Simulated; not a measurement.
# Simulated STM of Al(110)-(2x1)-Sn surface alloy, part 3 of 3

What would an STM show on Al(110)-(2x1)-Sn surface alloy at several biases?

Plane-wave DFT, LDA, built-in PAW (the session's first sound run).

So far, work function, upper face (eV): step 2 (relaxing the slab) 4.20.

## Step 3: Band densities for the images (continued)

Level of this step: plane-wave DFT, LDA, built-in PAW; Tersoff-Hamann images.

Band density in the cb plane at fractional x = 0.000, with atoms of Al and Sn within 0.2 Å of it.

Ten steps, logarithmic in the rise over the least value, from '0' (0.00 × 1e-3 Å⁻³) to '9' (2.17 × 1e-3 Å⁻³), each cell a mean:
```
46799965799875567754455676543210000000000000
45789988888877788755677766543210000000000000
35678998887667888646777655543211000000000000
34678888876568887547887556654321000000000000
34567888875568987457887677765421000000000000
24567877775468886468987789876431100000000000
23567654664356664579988989986532100000000000
23566644564255554579989989986532100000000000
23567766765367775479987789976432100000000000
34567888875468986468987688875421100000000000
34567888876568987557887667654321000000000000
35678898877668887546787655544321000000000000
45689998888777888656777665543211000000000000
45789976899876678755666676543210000000000000
46799955799984457754344676543210000000000000
```
Columns run along c (16.0 Å, from fractional 0.26 to 0.95 of the cell), rows up along b (5.7 Å). Atoms in or near the plane, at fractional coordinates: Al at (0.36, 0.00), Al at (0.36, 0.50), Al at (0.48, 0.00), Al at (0.49, 0.50), Al at (0.60, 0.00), Sn at (0.61, 0.50).

Band density in the cb plane at fractional x = 0.000, with atoms of Al and Sn within 0.2 Å of it.

Ten steps, logarithmic in the rise over the least value, from '0' (0.00 × 1e-2 Å⁻³) to '9' (1.96 × 1e-2 Å⁻³), each cell a mean:
```
35689976788886578887767998753210000000000000
34678987888888888878888998653210000000000000
24567887777778888777888887543210000000000000
24567777777778887767777776543210000000000000
24578888777778887667777787754311000000000000
34679987877788877777877889865321000000000000
35789976777777667778878889975421000000000000
35789966777776556778878889976421000000000000
35689987777777777778878889875321000000000000
34678988877778887767877888764321000000000000
24567887777778887767777777654210000000000000
24567787777778888777888876543210000000000000
34578888887788888877889987643210000000000000
34689977788887678887778998753210000000000000
35689866788886568887666899753210000000000000
```
Columns run along c (16.0 Å, from fractional 0.26 to 0.95 of the cell), rows up along b (5.7 Å). Atoms in or near the plane, at fractional coordinates: Al at (0.36, 0.00), Al at (0.36, 0.50), Al at (0.48, 0.00), Al at (0.49, 0.50), Al at (0.60, 0.00), Sn at (0.61, 0.50).

Band density in the cb plane at fractional x = 0.000, with atoms of Al and Sn within 0.2 Å of it.

Values in units of 1e-2 Å⁻³, 8 rows by 16 columns, each cell a mean:
```
0.6 3.5 2.3 3.0 3.2 2.2 3.5 2.3 3.8 2.2 0.3 0.0 0.0 0.0 0.0 0.0
0.4 2.2 3.1 1.8 2.3 3.2 2.1 2.2 3.0 1.4 0.2 0.0 0.0 0.0 0.0 0.0
0.5 2.5 3.2 1.9 2.4 3.0 2.0 2.1 2.5 2.1 0.4 0.0 0.0 0.0 0.0 0.0
0.6 3.7 1.7 2.6 3.0 1.3 2.7 2.7 2.7 3.5 0.6 0.1 0.0 0.0 0.0 0.0
0.6 3.5 2.3 2.5 2.9 1.8 2.6 2.6 2.6 3.3 0.6 0.0 0.0 0.0 0.0 0.0
0.4 2.2 3.1 1.7 2.2 3.1 1.8 1.9 2.4 1.7 0.3 0.0 0.0 0.0 0.0 0.0
0.4 2.5 3.3 2.1 2.6 3.3 2.5 2.4 3.5 1.5 0.2 0.0 0.0 0.0 0.0 0.0
0.6 3.7 1.8 3.2 3.3 1.7 3.8 2.1 3.5 2.4 0.3 0.0 0.0 0.0 0.0 0.0
```
Columns run along c (16.0 Å, from fractional 0.26 to 0.95 of the cell), rows up along b (5.7 Å). Atoms in or near the plane, at fractional coordinates: Al at (0.36, 0.00), Al at (0.36, 0.50), Al at (0.48, 0.00), Al at (0.49, 0.50), Al at (0.60, 0.00), Sn at (0.61, 0.50).

By hand: a state at energy E under a flat barrier decays with κ = 0.512 √(barrier in eV) Å⁻¹. For the window at +0.05 V the mean barrier is 4.23 − (+0.03) = 4.21 eV, so κ = 1.05 Å⁻¹ for states at the zone centre; the fit gives 1.13 Å⁻¹. It is larger, as for states with momentum along the surface, which decay faster.

Over the biases and setpoints the corrugation runs from 0.22 to 0.73 Å.

## Step 4: A changed input

A run with a changed input: it repeats the earlier run that gave the images with kpoints.mp_grid.grid from [16, 10, 1] to [4, 3, 1]; its output block differs too.

Input file input.yaml:

```yaml
crystal:
  lattice:
    - [4.05, 0.0, 0.0]
    - [0.0, 5.7275649276, 0.0]
    - [0.0, 0.0, 23.3155649276]
  atoms:
    - { symbol: Al, position: [0.0, 0.0, 0.3645633304] }
    - { symbol: Al, position: [0.0, 0.5, 0.3645633304] }
    - { symbol: Al, position: [0.5, 0.25, 0.4259768641] }
    - { symbol: Al, position: [0.5, 0.75, 0.4259768641] }
    - { symbol: Al, position: [0.0, 0.0, 0.4817050468] }
    - { symbol: Al, position: [0.0, 0.5, 0.4858349431] }
    - { symbol: Al, position: [0.5, 0.2456217001, 0.5437826347] }
    - { symbol: Al, position: [0.5, 0.7543782999, 0.5437826347] }
    - { symbol: Al, position: [0.0, 0.0, 0.5981923703] }
    - { symbol: Sn, position: [0.0, 0.5, 0.6140184067] }
kpoints:
  mp_grid: { grid: [4, 3, 1] }
hamiltonian:
  xc: lda
scf:
  occupations: { method: fermi_dirac, width: 0.05 }
  convergence: { dr2_threshold: 1.0e-09 }
  n_extra_bands: 22
efield:
  axis: 3
  dipole_correction: true
  ramp_position: 0.97
  ramp_width: 0.06
output:
  band_densities: [{ e_range: [-0.4, 0] }, { e_range: [0, 0.4] }]
  write_potential: true
  write_density: true
  volumetric_format: npy
```

Launch:

```console
dft run input.yaml --threads 2 --pin off --max-ram 3072MiB --backend cpu --events-out ev --progress --plain --runs-dir out
```

Numbers of over 12 decimals in the logs are rounded to 6 here.

Log:

```text
[...]
Crystal: 10 atoms, lattice volume = 540.843 Å³
Basis set: ecut = 420 eV, 10583 PW (Γ)
Bands: 43, of which v1, the nominal top of the filled ones, is band 21 counted from 1 (20 counted from 0)
Symmetry: 4 space group operations
[...]
k-points: 6 of 12
[...]
SCF iter   1: F=—  HF=-10492.638259 eV  |F-HF|=—  |Δ(HF+E_count)|=         —  Δρ=2.74e-3  dr2=1.25e-1  ethr=1.77e-3  p=-0.005 e·Å  D=-1.53e-3 V/Å  ΔV_dip=0.04 eV  dr2_dipole=3.57e-5  V_vac-E_F(+/−)=4.35/4.31 eV  ⟨swp⟩=8.5  Hψ=1493  notcnv=0  defer=26
[...]
SCF iter   9: F=-10492.611130 eV  HF=-10492.611130 eV  |F-HF|=9.91e-10  |Δ(HF+E_count)|=   3.02e-9  Δρ=1.96e-7  dr2=2.69e-10  ethr=2.44e-12  p=-0.008 e·Å  D=-2.55e-3 V/Å  ΔV_dip=0.06 eV  dr2_dipole=2.07e-12  V_vac-E_F(+/−)=4.28/4.22 eV  ⟨swp⟩=19.2  Hψ=1601  notcnv=0
SCF 1 converged in 9 iterations: F = -10492.611130 eV  dr2 = 2.69e-10
[...]
SCF converged after 9 iterations
Free energy (F): -10492.611130 eV
[...]
Internal energy: -10492.579797 eV  (E = F + TS)
E sigma→0 (E₀):  -10492.595464 eV
Entropy (-TS):   -0.031333 eV (-3.133 meV/atom)
Fermi energy:    -0.214205 eV
Dipole field:    D = -0.002551 V/Å  (p = -0.007626 e·Å, saw-weighted, corrected)
Work function:   Φ+ = 4.2841 eV   Φ− = 4.2246 eV
[...]
--- Band table (eV; the first three rows and the last of 6) ---
  k-point 0: bands = [... 17 lower, -1.1312, -1.0008, 0.1789, 0.6864, 1.1214, 1.3512, 1.5288, 1.5791, ... 18 higher]
  k-point 1: bands = [... 17 lower, -0.7480, -0.6241, -0.5296, 0.6501, 0.7504, 0.8550, 1.0169, 1.3498, ... 18 higher]
  k-point 2: bands = [... 17 lower, -1.6189, -1.2563, -1.1857, -0.2606, -0.2217, 0.5086, 0.8047, 1.4367, ... 18 higher]
  k-point 5: bands = [... 17 lower, -1.8448, -0.9836, -0.6686, -0.6451, 0.2894, 0.4615, 0.9263, 1.2497, ... 18 higher]
--- Band densities, each state counted as filled ---
  window                                       electrons  max residual (eV)  cut levels
  e_range: [-0.4, 0]                            2.000000             7.3e-6           0
  e_range: [0, 0.4]                             0.833333             2.8e-5           0
```

The job ended after 16 s (2 threads of Arm Neoverse N1, shared host; peak memory 0.65 GiB; 30 s of CPU time).

| quantity | this run | earlier run | difference |
| --- | --- | --- | --- |
| work function, upper face (eV) | 4.284 | 4.230 | 0.054 |
| work function, lower face (eV) | 4.225 | 4.200 | 0.024 |
| dipole along the normal (e·Å) | -0.007626 | -0.003840 | -0.0038 |
| decay constant at -0.4 V (Å⁻¹) | 1.102 | 1.124 | -0.022 |
| corrugation at -0.4 V, setpoint from 3 Å (Å) | 0.5536 | 0.6316 | -0.078 |
| decay constant at +0.4 V (Å⁻¹) | 1.272 | 1.109 | 0.16 |
| corrugation at +0.4 V, setpoint from 3 Å (Å) | 1.521 | 0.5921 | 0.93 |

What moves beyond 0.01 in its unit (for the dipole 0.5 % and 5e-5 e·Å, for corrugations under 0.1 Å a tenth of their size): corrugation at +0.4 V, setpoint from 3 Å (+0.928 Å), dipole along the normal (-0.00379 e·Å), decay constant at +0.4 V (+0.163 Å⁻¹), corrugation at -0.4 V, setpoint from 3 Å (-0.078 Å) and work function, upper face (+0.0539 eV), among others.

The change shows in the results, which are not taken further.

## Step 5: Varying the input

An input spoilt on purpose, to show how the run answers: it repeats the earlier run that gave the images with efield.ramp_position from 0.97 to 0.46, and scf.max_iter set to 50; its output block differs too.

input.yaml, as its differences from that of step 4:

```diff
@@ -17,3 +17,3 @@
 kpoints:
-  mp_grid: { grid: [4, 3, 1] }
+  mp_grid: { grid: [16, 10, 1] }
 hamiltonian:
@@ -24,2 +24,3 @@
   n_extra_bands: 22
+  max_iter: 50
 efield:
@@ -27,3 +28,3 @@
   dipole_correction: true
-  ramp_position: 0.97
+  ramp_position: 0.46
   ramp_width: 0.06
```

Log:

```text
scf.n_extra_bands = 22 over 21 filled bands (N_el = 41.0): the run solves 43 bands
Engine: dft, aarch64-unknown-linux-gnu
Pseudopotentials: kind: paw
Pseudopotential: Al, paw, valence charge 3, recommended cutoff 420 eV (normal), Al.paw
Pseudopotential: Sn, paw, valence charge 14, recommended cutoff 420 eV (normal), Sn.paw
Functional definition: SPW92
  exchange = slater_x
  correlation = pw_c
Crystal: 10 atoms, lattice volume = 540.843 Å³
Basis set: ecut = 420 eV, 10583 PW (Γ)
Bands: 43, of which v1, the nominal top of the filled ones, is band 21 counted from 1 (20 counted from 0)
Symmetry: 4 space group operations
Space group: Pmm2 (ITA 25), of the structure as read, at distance tolerance 8.1e-5 Å
k-points: 54 of 160
Non-local potential: Al, projectors of the file, l = 0: 2, l = 1: 2, l = 2: 1
Non-local potential: Sn, projectors of the file, l = 0: 2, l = 1: 2, l = 2: 2, l = 3: 2
PAW form: soft (Blöchl's): semilocal exchange-correlation on the pseudo side does not see the compensation charge
PAW frozen core: Al, regenerated for the run's functional, and the local potential with it (the file was generated under x = pbe(κ = 0.804, μ = 0.219515), c = pbe(β = 0.066725))
PAW frozen core: Sn, regenerated for the run's functional, and the local potential with it (the file was generated under x = pbe(κ = 0.804, μ = 0.219515), c = pbe(β = 0.066725))
PAW one-centre angular grid: Al, 110 points (default); XC on 64 Gauss nodes
PAW one-centre angular grid: Sn, 590 points (default); XC on 64 Gauss nodes
Initial density: superposition of atomic densities (neutral atoms: chi_scale 0, normalization atom), corrected by the library's trained network
Initial wavefunctions: pseudopotential atomic-orbital guess
Functional: x = slater, c = lda
Error: efield: ion 4 (Al) at fractional coordinate 0.4817 along the field axis lies inside the sawtooth ramp with 2 of the planes that the density is read on at each end, [0.4475, 0.5325] — the ramp must sit in vacuum (an ion there feels the fictitious reversed slope); set or move the ramp (efield.ramp_position / ramp_width) or move the geometry
```

Elapsed: 0.89 s, on 2 threads; peak memory 0.68 GiB.

The input was rejected at the start.

The program's message: “Error: efield: ion 4 (Al) at fractional coordinate 0.4817 along the field axis lies inside the sawtooth ramp with 2 of the planes that the density is read on at each end, [0.4475, 0.5325] — the ramp m …”

The fault put into the input: the ramp among the atoms.

## Step 6: Results

```
work function                                                        : 4.23 eV
filled states, sample bias -0.05 V, setpoint the mean density at 3 Å : corrugation 0.73 Å, highest over Sn
filled states, sample bias -0.05 V, setpoint the mean density at 5 Å : corrugation 0.25 Å, highest over Sn
filled states, sample bias -0.4 V, setpoint the mean density at 3 Å  : corrugation 0.63 Å, highest over Sn
filled states, sample bias -0.4 V, setpoint the mean density at 5 Å  : corrugation 0.28 Å, highest over Sn
filled states, sample bias -1.2 V, setpoint the mean density at 3 Å  : corrugation 0.63 Å, highest over Sn
filled states, sample bias -1.2 V, setpoint the mean density at 5 Å  : corrugation 0.26 Å, highest over Sn
empty states, sample bias +0.05 V, setpoint the mean density at 3 Å  : corrugation 0.47 Å, highest over Sn
empty states, sample bias +0.05 V, setpoint the mean density at 5 Å  : corrugation 0.22 Å, highest over Sn
empty states, sample bias +0.4 V, setpoint the mean density at 3 Å   : corrugation 0.59 Å, highest over Sn
empty states, sample bias +0.4 V, setpoint the mean density at 5 Å   : corrugation 0.26 Å, highest over Sn
empty states, sample bias +1.2 V, setpoint the mean density at 3 Å   : corrugation 0.53 Å, highest over Sn
empty states, sample bias +1.2 V, setpoint the mean density at 5 Å   : corrugation 0.23 Å, highest over Sn
```

The bright spots lie over Sn in the filled states and over Sn in the empty states, with corrugations from 0.22 to 0.73 Å. Between 3 and 5 Å the density falls as exp(−2κz) with κ from 1.06 to 1.15 Å⁻¹, so the current drops by a factor of 8.3 to 10.0 per ångström. Windows of 0.1 eV or less hold few states of the mesh, so their images are sensitive to sampling. The Tersoff-Hamann model takes an s-wave tip and leaves out forces between tip and sample. The in-plane cell was held at the value typed in, not relaxed. Spin-orbit coupling is left out, which matters for the bands of elements this heavy.

[Logs are printed without paths, hosts, clocks, repeated set-up lines and the standing remarks that a program may print on its own settings, such as how far it seeks lower states.]

[Hosts, paths, dates, database ids (printed as entryN), source tags and the programs' standing remarks are cut or masked in the printed files.]
